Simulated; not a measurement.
# CdH2Se2 (built on the sites of a database entry of CdH2O2), mode at q = (0.333, 0.333, 0) of 128.6i cm⁻¹, pattern of space group no. 147: energy from the parent against largest atomic shift, fitted and tested on a withheld row

System: CdH2Se2 (built on the sites of a database entry of CdH2O2), mode at q = (0.333, 0.333, 0) of 128.6i cm⁻¹, pattern of space group no. 147, 3 Cd, 6 H and 6 Se in the cell. Cell as run: a = 5.900, b = 7.488, c = 7.488 Å, angles 120.0, 90.0, 90.0°, 15 atoms. From the study “CdH2Se2 (built on the sites of a database entry of CdH2O2): a soft mode frozen in”.

Method: DFT PBEsol, scalar-relativistic, plane waves, PAW. Settings shared by all rows: cutoff 420 eV. How so shallow a well moves with the k mesh was not tested. Each path keeps the symmetry of its pattern, so a lower phase may lie along a pattern not tried. The starting cell was built on a prototype and not taken from a measurement, so the phase need not exist.

Computed values, one withheld:

```csv
largest atomic shift (Å),energy from the parent (meV/atom)
0,0.000
0.04,-0.025
0.08,-0.089
0.14,-0.187
0.22,?
0.32,1.656
0.45,8.771
```

**Question.** Fit the rows given and predict the energy from the parent at largest atomic shift = 0.22 Å.

**Law.** Measured from the parent, where it is zero, the energy is expanded in even powers of the amplitude, as for a mode whose two signs are alike. In symbols, E = c2 u² + c4 u⁴ + c6 u⁶, with energy from the parent in meV/atom.

**Fit.** Least squares on 5 rows gives c2 = -16.0597, c4 = 336.818 and c6 = -215.388.

```csv
largest atomic shift (Å),computed,fit,computed − fit
0.04,-0.025,-0.0248,-0.0002
0.08,-0.089,-0.0890,0.0000
0.14,-0.187,-0.1870,0.0000
0.32,1.656,1.6560,0.0000
0.45,8.771,8.7710,0.0000
```

The quadratic term is negative, so the parent is unstable along this mode; the fit's minimum lies at u = 0.156 Å, 0.194 meV/atom down.

**Prediction.** At largest atomic shift = 0.22 Å the law predicts -0.0127 meV/atom. The computed value is -0.011 meV/atom, 0.0017 above the prediction. The row lies between fitted rows, so this is an interpolation.

Wall times in the study that this comes from, which may hold more runs than are used here (PBEsol, CdH2Se2, cutoff 420 eV), all on 8 threads of AMD EPYC 9R45 (Zen 5), shared host:

| run | atoms | k-mesh | q-mesh | runs | wall time |
| --- | --- | --- | --- | --- | --- |
| SCF | 5 | 6×6×4 | – | 1 | 0.33 s |
| cell relaxation | 5 | 6×6×4 | – | 3 | 1.2 to 2 s each |
| DFPT phonons and Raman tensors | 5 | 6×6×4 | – | 1 | 2.1 min |
| DFPT phonons | 5 | 6×6×4 | 3×3×2 | 1 | 69 s |
| SCF | 15 | 4×6×6 | – | 7 | 2 to 3.3 s each |

[Logs are printed without paths, hosts, clocks, repeated set-up lines and the standing remarks that a program may print on its own settings, such as how far it seeks lower states.]

[Hosts, paths, dates, database ids (printed as entryN), source tags and the programs' standing remarks are cut or masked in the printed files.]
